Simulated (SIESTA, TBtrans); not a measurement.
# Transport through 7 layers of MgO(001) between V(100) leads (relaxed at zero bias, lead layers held), part 3 of 3

A study of how the conductance of 7 layers of MgO(001) between V(100) leads (relaxed at zero bias, lead layers held) changes with the level of theory. The current runs along the third cell vector; the first and last atoms are layers of the leads.

SIESTA 5.4.2 and TBtrans 5.4.2; PBE, numerical atomic orbitals (DZP), PseudoDojo norm-conserving files converted to PSML; other levels are named step by step (the session's first sound run).

So far, conductance (G₀): step 5 (T(E) at 0 V, case PBE, DZP, periodic) 5.2e-7. Also open channels of the lead: step 5 2.54.

**6. Self-consistent junction, 0 V, case basis SZP**

This step: PBE, numerical atomic orbitals (SZP), PseudoDojo norm-conserving files converted to PSML; periodic run of the junction (SIESTA 5.4.2).

Changed here: basis SZP. A smaller basis is cheaper as a rule and a larger one more complete; the conductance shows what that is worth. The electrode was run again at this level first.

File DEV.fdf:

```
SystemLabel DEV
NumberOfAtoms 31
NumberOfSpecies 3
%block ChemicalSpeciesLabel
  1 23 V
  2 8 O
  3 12 Mg
%endblock ChemicalSpeciesLabel
LatticeConstant 1.0 Ang
%block LatticeVectors
  2.990000 0.000000 0.000000
  0.000000 2.990000 0.000000
  0.000000 0.000000 40.940000
%endblock LatticeVectors
AtomicCoordinatesFormat Ang
%block AtomicCoordinatesAndAtomicSpecies
  0.000000 0.000000 0.747500 1
  1.495000 1.495000 2.242500 1
  0.000000 0.000000 3.737500 1
  1.495000 1.495000 5.232500 1
  0.000000 0.000000 6.727500 1
  1.495000 1.495000 8.222500 1
  -0.000000 -0.000000 9.785179 1
  1.495000 1.495000 11.115066 1
  1.495000 1.495000 13.325328 2
  -0.000000 0.000000 13.294927 3
  -0.000000 -0.000000 15.466291 2
  1.495000 1.495000 15.469417 3
  1.495000 1.495000 17.602317 2
  0.000000 -0.000000 17.609609 3
  -0.000000 0.000000 19.721292 2
  1.495000 1.495000 19.718399 3
  1.495000 1.495000 21.842904 2
  -0.000000 -0.000000 21.841531 3
  -0.000000 0.000000 23.980469 2
  1.495000 1.495000 23.981231 3
  1.495000 1.495000 26.118819 2
  0.000000 -0.000000 26.161495 3
  1.495000 1.495000 28.321329 1
  0.000000 0.000000 29.645700 1
  1.495000 1.495000 31.184897 1
  0.000000 0.000000 32.717500 1
  1.495000 1.495000 34.212500 1
  0.000000 0.000000 35.707500 1
  1.495000 1.495000 37.202500 1
  0.000000 0.000000 38.697500 1
  1.495000 1.495000 40.192500 1
%endblock AtomicCoordinatesAndAtomicSpecies
XC.Functional GGA
XC.Authors PBE
PAO.BasisSize SZP
PAO.EnergyShift 0.01 Ry
PAO.SplitNorm 0.15
Mesh.Cutoff 300 Ry
ElectronicTemperature 300 K
Spin non-polarized
MaxSCFIterations 200
SCF.MustConverge true
SCF.DM.Tolerance 0.0001
SCF.H.Tolerance 0.001 eV
SCF.Mixer.Method Pulay
SCF.Mixer.Weight 0.05
SCF.Mixer.History 10
WriteMullikenPop 1
%block kgrid.MonkhorstPack
  10 0 0 0.0
  0 10 0 0.0
  0 0 2 0.0
%endblock kgrid.MonkhorstPack
%block TS.Elecs
  Left
  Right
%endblock TS.Elecs
%block TS.Elec.Left
  HS ELEC.TSHS
  DM-init bulk
  chemical-potential Left
  semi-inf-direction -A3
  electrode-position 1
  bulk true
  Eta 0.0001 eV
  Out-of-core true
  tbt.Out-of-core false
%endblock TS.Elec.Left
%block TS.Elec.Right
  HS ELEC.TSHS
  DM-init bulk
  chemical-potential Right
  semi-inf-direction +A3
  electrode-position end -1
  bulk true
  Eta 0.0001 eV
  Out-of-core true
  tbt.Out-of-core false
%endblock TS.Elec.Right
%block TS.ChemPots
  Left
  Right
%endblock TS.ChemPots
%block TS.ChemPot.Left
  mu V/2
  contour.eq
    begin
      C-Left
      T-Left
    end
%endblock TS.ChemPot.Left
%block TS.Contour.C-Left
  part circle
  from -100.0 eV + V/2 to -10 kT + V/2
  points 40
  method g-legendre
%endblock TS.Contour.C-Left
%block TS.Contour.T-Left
  part tail
  from prev to inf
  points 10
  method g-fermi
%endblock TS.Contour.T-Left
%block TS.ChemPot.Right
  mu -V/2
  contour.eq
    begin
      C-Right
      T-Right
    end
%endblock TS.ChemPot.Right
%block TS.Contour.C-Right
  part circle
  from -100.0 eV - V/2 to -10 kT - V/2
  points 40
  method g-legendre
%endblock TS.Contour.C-Right
%block TS.Contour.T-Right
  part tail
  from prev to inf
  points 10
  method g-fermi
%endblock TS.Contour.T-Right
TS.Elecs.Neglect.Principal true
TS.Contours.Eq.Pole 2.5 eV
%block TS.Contours.nEq
  neq
%endblock TS.Contours.nEq
%block TS.Contour.nEq.neq
  part line
  from -|V|/2 - 5 kT to |V|/2 + 5 kT
  delta 0.02 eV
  method mid-rule
%endblock TS.Contour.nEq.neq
Diag.ParallelOverK true
SaveElectrostaticPotential true
DM.UseSaveDM true
SolutionMethod diagon
TS.HS.Save true
```

On the command line:

```
$ OMP_NUM_THREADS=1 mpirun -n 4 siesta DEV.fdf > szp.scf0.out
```

What it wrote:

```text
[...]
initatomlists: Number of atoms, orbitals, and projectors:     31   340   453
siesta: k-grid: Number of k-points = 116
Attempting to read DM from file... Failed...
InitMesh: MESH = 32 x 32 x 432 = 442368
[...]
iscf     Eharris(eV)        E_KS(eV)     FreeEng(eV)     dDmax    Ef(eV) dHmax(eV)
[...]
scf:   36   -48597.149018   -48597.149017   -48597.207746  0.000014 -4.915061  0.003480
   scf:   37   -48597.149017   -48597.149017   -48597.207746  0.000014 -4.915078  0.003495
   scf:   38   -48597.149020   -48597.149019   -48597.207746  0.000018 -4.915053  0.004070
   scf:   39   -48597.149018   -48597.149018   -48597.207747  0.000041 -4.915105  0.000673
[...]
SCF Convergence by DM+H criterion
max |DM_out - DM_in|         :     0.0000410453
max |H_out - H_in|      (eV) :     0.0006729484
SCF cycle converged after 39 iterations
siesta:         Total =  -48597.149018
siesta:         Fermi =      -4.915105
Job completed
```

Wall time 3.7 min (4 MPI ranks of Arm Neoverse V1, shared host); peak memory 1.1 GiB.

This step gave:

| Quantity | Value |
| --- | --- |
| free energy | -48597.2077 eV |
| Fermi energy | -4.915 eV |
| orbitals | 340 |
| lead step | 0.01745 eV |

Counted from each run's Fermi level, the end layer's on-site energies lie 0.017 eV from those of the bulk electrode, a small step on average. The largest force on an atom between the electrode layers is 0.56 eV/Å.

**7. T(E) at 0 V, case basis SZP**

This step: PBE, numerical atomic orbitals (SZP), PseudoDojo norm-conserving files converted to PSML; Hamiltonian of the periodic cell between leads' self-energies (TBtrans 5.4.2).

File TBT.fdf:

```
TS.Voltage 0 eV
TBT.HS DEV.TSHS
%block TBT.k
  18 0 0 0.0
  0 18 0 0.0
  0 0 1 0.0
%endblock TBT.k
%block TBT.Contour.line
  from -1.02 eV to 1.02 eV
  delta 0.04 eV
  method mid-rule
%endblock TBT.Contour.line
TBT.T.Bulk true
TBT.DOS.Gf true
TBT.T.Eig 0
TBT.Elecs.Eta 0.0001 eV
%include DEV.fdf
```

On the command line:

```
$ OMP_NUM_THREADS=1 mpirun -n 4 tbtrans TBT.fdf > szp.tbt0.out
```

What it wrote:

```text
[set-up: chosen lines alone; mixer, timer, moment and ruler lines and repeats of a warning are left out throughout]
                           *  WELCOME TO TBtrans  *
reinit: Reading from file TBT.fdf
reinit: System Label: DEV
tbt: Number of transport k-points = 164
tbt: Electronic temperature (reference)             =  300.0000 K
tbt: No applied bias
tbt:           >> Electrodes <<
tbt: >> Left
tbt:   Chemical shift                               =    0.000000 eV
tbt:   Electronic temperature                       =  300.000000 K
[...]
tbt:   Chemical shift                               =    0.000000 eV
tbt:   Electronic temperature                       =  300.000000 K
tbt:   Electrode self-energy imaginary Eta          =  0.1000E-03 eV
ts:              >> TBtrans contour <<
 Left principal cell is perfect!
 Right principal cell is perfect!
Region (19): [A]-device
  [ 7 -- 25 ]
  [ 1 -- 6 ]
  [ 26 -- 31 ]
  [ 22 -- 25 ]
Region (4): [TRI] device region
tbt: [memory] sum of electrode and sparse: 8.009 MB
tbt: Estimated file size of DEV.TBT.nc: 10.954 MB
[...]
Currents (ensure entire Fermi function window):
Left -> Right, V [V] / I [A]:  0.00000     V /  0.00000     A
Left -> Right, V [V] / P [W]:  0.00000     V /  0.00000     W
```

The job ended after 1.8 min (4 MPI ranks; peak memory 0.2 GiB).

This step gave:

```
transmission at the Fermi level : 6.15e-7
open channels of the lead       : 2.562
conductance                     : 1.15e-6 G₀
conductance per area            : 9.99e8 S/m²
```

One spin. Table of transmission by energy, zero at the Fermi level:

energy (eV), log10 transmission and a bar from the least value:
```
   -1.000       -5.6 ####
   -0.920       -5.6 ####
   -0.800       -5.8 ###
   -0.720       -5.7 ###
   -0.600       -5.6 ####
   -0.520       -6.1 #
   -0.440       -6.1 #
   -0.320       -5.8 ###
   -0.240       -5.6 ####
   -0.160       -5.9 ##
   -0.040       -5.9 ##
    0.000       -6.2 
    0.040       -6.2 
    0.160       -5.4 #####
    0.240       -4.8 #########
    0.320       -4.6 ###########
    0.440       -4.9 #########
    0.520       -5.2 #######
    0.600       -4.3 #############
    0.720       -2.0 #############################
    0.800       -2.5 #########################
    0.920       -2.3 ##########################
    1.000       -1.8 ##############################
```

The conductance is 1.2e-6 G0, 2.2 times that of the case PBE, DZP, periodic. That is a thermal mean; T at the Fermi level itself gives 6.2e-7 G0, and T(E) is not smooth near it. Per area that is a resistance of 1001 Ω µm².

**8. The ladder of levels**

This step: transmission of one junction over levels of basis, functional and code, with cost (SIESTA post-processed).

The levels are set side by side. They share one geometry, unless a row names other leads, so they differ by the settings that each row names.

Times from shared hosts. Ladder, by row:

```tsv
level	program	T at E_F, sum over listed spins	conductance (G0)	r.m.s. of T(E) from the first row	core-minutes, all zero-bias steps
PBE, DZP, periodic	TBtrans	2.20e-7	5.22e-7	0	55.81
basis SZP	TBtrans	6.15e-7	1.15e-6	0.002649	23.31
```

1e-10 stands for smaller values and for energies where a level's lead has no channel. Table of transmission by energy, zero at the Fermi level:

```tsv
energy (eV)	PBE, DZP, periodic	basis SZP
-1.000	4.3e-7	2.3e-6
-0.920	5.2e-7	2.2e-6
-0.880	4.6e-7	4.5e-6
-0.800	4.0e-7	1.7e-6
-0.720	2.2e-7	2.0e-6
-0.640	1.8e-7	1.6e-6
-0.600	1.8e-7	2.8e-6
-0.520	1.6e-7	8.2e-7
-0.440	1.8e-7	7.7e-7
-0.360	1.7e-7	1.3e-6
-0.320	1.7e-7	1.7e-6
-0.240	1.9e-7	2.2e-6
-0.160	2.5e-7	1.2e-6
-0.120	2.2e-7	1.1e-5
-0.040	2.0e-7	1.2e-6
0.000	2.2e-7	6.2e-7
0.040	1.0e-6	6.2e-7
0.120	5.8e-7	4.2e-6
0.160	7.8e-7	3.9e-6
0.240	0.00249	1.5e-5
0.320	3.3e-5	2.3e-5
0.360	1.4e-5	9.7e-6
0.440	2.4e-7	1.4e-5
0.520	8.9e-7	5.9e-6
0.600	4.2e-6	5.1e-5
0.640	1.0e-5	2.2e-4
0.720	5.8e-5	0.0110
0.800	0.00965	0.00289
0.880	0.00603	0.00311
0.920	0.0130	0.00457
1.000	0.00888	0.0159
```

**9. Results**

```
conductance, PBE, DZP, periodic                                                      : 5.2e-7 G₀
conductance, basis SZP                                                               : 1.2e-6 G₀
largest force component left on a free atom in the relaxation shown, at its settings : 0.0969 eV/Å
```

**Reading.** The conductance is 5.2e-7 G0 by PBE, DZP, periodic and spans 5.2e-7 (PBE, DZP, periodic) to 1.2e-6 G0 (basis SZP) over the 2 levels of the ladder counted here; side tests aren't counted. So the choice decides the result. In the case PBE, DZP, periodic the junction passes 2.1e-5 % of what the lead's channels allow, which is tunnelling. A band edge or a sharp feature lies within a few thermal energies of the Fermi level, so the conductance differs from T(E_F), and it and the thermopower move with small shifts of the levels. Among rungs that give a conductance the cost spans 23 to 56 core-minutes on shared hosts, where costs within about 30 % count as alike and the number of cycles enters too; no other level comes within 10 % of the conductance by PBE, DZP, periodic. In the case PBE, DZP, periodic T(E) doesn't run one way near the Fermi level; it lies from 2.0e-7 to 1.0e-6 within 0.08 eV. The transverse mesh and the energy step were not refined, so the conductance is not shown to be converged. The join to the bulk electrodes is poor in 1 of the transmission runs shown, as the density of states beside them shows, so differences of a few per cent between cases aren't significant. The barrier is strained to the lead's lattice, with one termination and registry; semilocal functionals give it too small a gap. Of the session's 8 records, 1 is not shown: repeated electrode runs and relaxations, cycles of the same form as earlier ones, some side tests of settings, or summaries that rest on unsound runs.

[Logs are printed without paths, hosts, clocks, repeated set-up lines and the standing remarks that a program may print on its own settings, such as how far it seeks lower states.]

[Hosts, paths, dates, database ids (printed as entryN), source tags and the programs' standing remarks are cut or masked in the printed files.]

[The hand estimate by Mott's formula is printed only where it lies within 25 % of the full integral.]
